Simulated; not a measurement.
# Band edges and screening of 1T-MO₂ layers

How do lattice constant, gap, band edges against the vacuum and out-of-plane screening change with the metal?

**Method.** Plane waves with PAW datasets (the program's set soft_2), PBE with D3(BJ) or D4 dispersion as listed, spin-polarised where a moment is listed. Cell and atoms are relaxed, then single points with 18 Å of vacuum and a dipole correction give the bands along the symmetry path and the vacuum levels; the slope of the dipole p over the fields up to 0.1 V/Å along the normal (atoms held, so electronic screening alone; stronger fields, where run, are left out of the fit) is quoted as p/(ε₀AE), the thickness of a perfect conductor with the same dipole.

Results:

```tsv
layer	upper / lower face	dispersion	moment (μB a cell)	a (Å)	gap (eV)	ionisation energy (eV)	affinity (eV)	work function (eV)	vacuum step (eV)	outer atoms apart (Å)	equivalent conductor (Å)
1T-SiO2	O / O	D4	-	2.69	6.74	8.99	2.25	-	0.00	1.84	2.72
1T-NiO2	O / O	D3	-	2.81	1.32	8.11	6.79	-	0.00	1.89	3.06
1T-MnO2	O / O	D3	3.0	2.87	1.09	7.71	6.63	-	0.00	1.92	3.03
1T-VO2	O / O	D3	1.0	2.87	none	-	-	6.54	0.00	2.01	3.09
1T-CrO2	O / O	D3	2.0	2.88	none	-	-	7.00	0.00	1.91	3.05
1T-TiO2	O / O	D3	-	2.98	2.74	8.31	5.57	-	0.00	1.94	3.02
1T-SnO2	O / O	D3	-	3.22	2.68	8.35	5.67	-	0.00	2.03	3.00
1T-HfO2	O / O	D3	-	3.24	4.84	7.86	3.02	-	0.00	1.95	2.95
1T-PbO2	O / O	D3	-	3.40	1.33	8.12	6.78	-	0.00	2.13	3.18
```

What this shows: The rows are sorted by lattice constant, from 2.69 Å (1T-SiO2) to 3.40 Å (1T-PbO2). 7 of the 9 layers have a gap over 0.05 eV, from 1.09 eV (1T-MnO2) to 6.74 eV (1T-SiO2). The equivalent conductor thickness less the distance between the outer atoms runs from +0.9 to +1.2 Å. The gap shows no steady trend with the lattice constant. Ionisation energies run from 7.71 eV (1T-MnO2) to 8.99 eV (1T-SiO2). The work functions of the gapless layers run from 6.54 eV (1T-VO2) to 7.00 eV (1T-CrO2). 1T-MnO2, 1T-VO2 and 1T-CrO2 keep a moment.

What the numbers leave out: PBE gaps usually lie under quasiparticle gaps, and spin-orbit coupling and excitons are left out. The layers are built from prototypes, and no phonons were run to test their stability; OH-capped layers and open-shell layers run without spin are not listed. In the rows with elements from Sb on, spin-orbit coupling can change gaps by tenths of an eV. D3 and D4 rows are mixed, which blurs small differences in the lattice constant. Spin-polarised layers come from one ferromagnetic start in the smallest cell, without a Hubbard term, so a missing gap can be the functional's fault. The table is a selection: not every member that was run is listed.

Wall times in the study that this comes from, which may hold more runs than are used here (3 atoms, cutoff 420 eV), on shared hosts:

| run | level | formula | k-mesh | hardware | runs | wall time |
| --- | --- | --- | --- | --- | --- | --- |
| cell relaxation | PBE-D4 | SiO2 | 18×18×1 | 2 threads of Intel Xeon 6975P-C (Granite Rapids) | 1 | 25 s |
| SCF, bands and DOS | PBE-D4 | SiO2 | 24×24×1 | 2 threads of Intel Xeon 6975P-C (Granite Rapids) | 2 | 18 s each |
| SCF and bands | PBE-D4 | SiO2 | 24×24×1 | 2 threads of Intel Xeon 6975P-C (Granite Rapids) | 4 | 7 to 7.8 s each |
| cell relaxation | PBE-D3(BJ) | NiO2; HfO2 | 12×12×1 | 2 threads of Arm Neoverse V1 | 2 | 29 to 30 s each |
| SCF, bands and DOS | PBE-D3(BJ) | NiO2; HfO2 | 18×18×1 | 2 threads of Arm Neoverse V1 | 2 | 12 to 14 s each |
| SCF and bands | PBE-D3(BJ) | NiO2; HfO2 | 18×18×1 | 2 threads of Arm Neoverse V1 | 4 | 13 to 16 s each |
| cell relaxation | PBE-D3(BJ), spin-polarised | MnO2 | 12×12×1 | 2 threads of Intel Xeon Platinum 8375C at 2.90GHz (Ice Lake) | 1 | 45 s |
| SCF, bands and DOS | PBE-D3(BJ), spin-polarised | MnO2 | 18×18×1 | 2 threads of Intel Xeon Platinum 8375C at 2.90GHz (Ice Lake) | 1 | 19 s |
| SCF and bands | PBE-D3(BJ), spin-polarised | MnO2 | 18×18×1 | 2 threads of Intel Xeon Platinum 8375C at 2.90GHz (Ice Lake) | 2 | 19 s each |
| cell relaxation | PBE-D3(BJ), spin-polarised | VO2 | 12×12×1 | 2 threads of Arm Neoverse V2 | 1 | 44 s |
| SCF, bands and DOS | PBE-D3(BJ), spin-polarised | VO2 | 18×18×1 | 2 threads of Arm Neoverse V2 | 1 | 18 s |
| SCF and bands | PBE-D3(BJ), spin-polarised | VO2 | 18×18×1 | 2 threads of Arm Neoverse V2 | 2 | 16 to 17 s each |
| cell relaxation | PBE-D3(BJ), spin-polarised | CrO2 | 12×12×1 | 2 threads of Arm Neoverse N1 | 1 | 2.1 min |
| SCF, bands and DOS | PBE-D3(BJ), spin-polarised | CrO2 | 18×18×1 | 2 threads of Arm Neoverse N1 | 2 | 66 to 68 s each |
| SCF and bands | PBE-D3(BJ), spin-polarised | CrO2 | 18×18×1 | 2 threads of Arm Neoverse N1 | 3 | 47 to 50 s each |
| cell relaxation | PBE-D3(BJ) | TiO2; SnO2 | 12×12×1 | 2 threads of Arm Neoverse V2 | 2 | 14 to 16 s each |
| SCF, bands and DOS | PBE-D3(BJ) | TiO2; SnO2 | 18×18×1 | 2 threads of Arm Neoverse V2 | 3 | 8.5 to 22 s each |
| SCF and bands | PBE-D3(BJ) | TiO2; SnO2 | 18×18×1 | 2 threads of Arm Neoverse V2 | 6 | 10 to 12 s each |
| relaxation of atoms | PBE-D3(BJ) | SnO2 | 12×12×1 | 2 threads of Arm Neoverse V2 | 2 | 8.8 to 8.9 s each |
| SCF and bands | PBE, spin-orbit | SnO2 | 12×12×1 | 2 threads of Arm Neoverse V2 | 2 | 62 to 63 s each |
| cell relaxation | PBE-D3(BJ) | PbO2 | 12×12×1 | 2 threads of Intel Xeon 6975P-C (Granite Rapids) | 1 | 27 s |
| SCF, bands and DOS | PBE-D3(BJ) | PbO2 | 18×18×1 | 2 threads of Intel Xeon 6975P-C (Granite Rapids) | 1 | 5.2 s |
| SCF and bands | PBE-D3(BJ) | PbO2 | 18×18×1 | 2 threads of Intel Xeon 6975P-C (Granite Rapids) | 2 | 5.7 to 5.8 s each |

[Logs are printed without paths, hosts, clocks, repeated set-up lines and the standing remarks that a program may print on its own settings, such as how far it seeks lower states.]
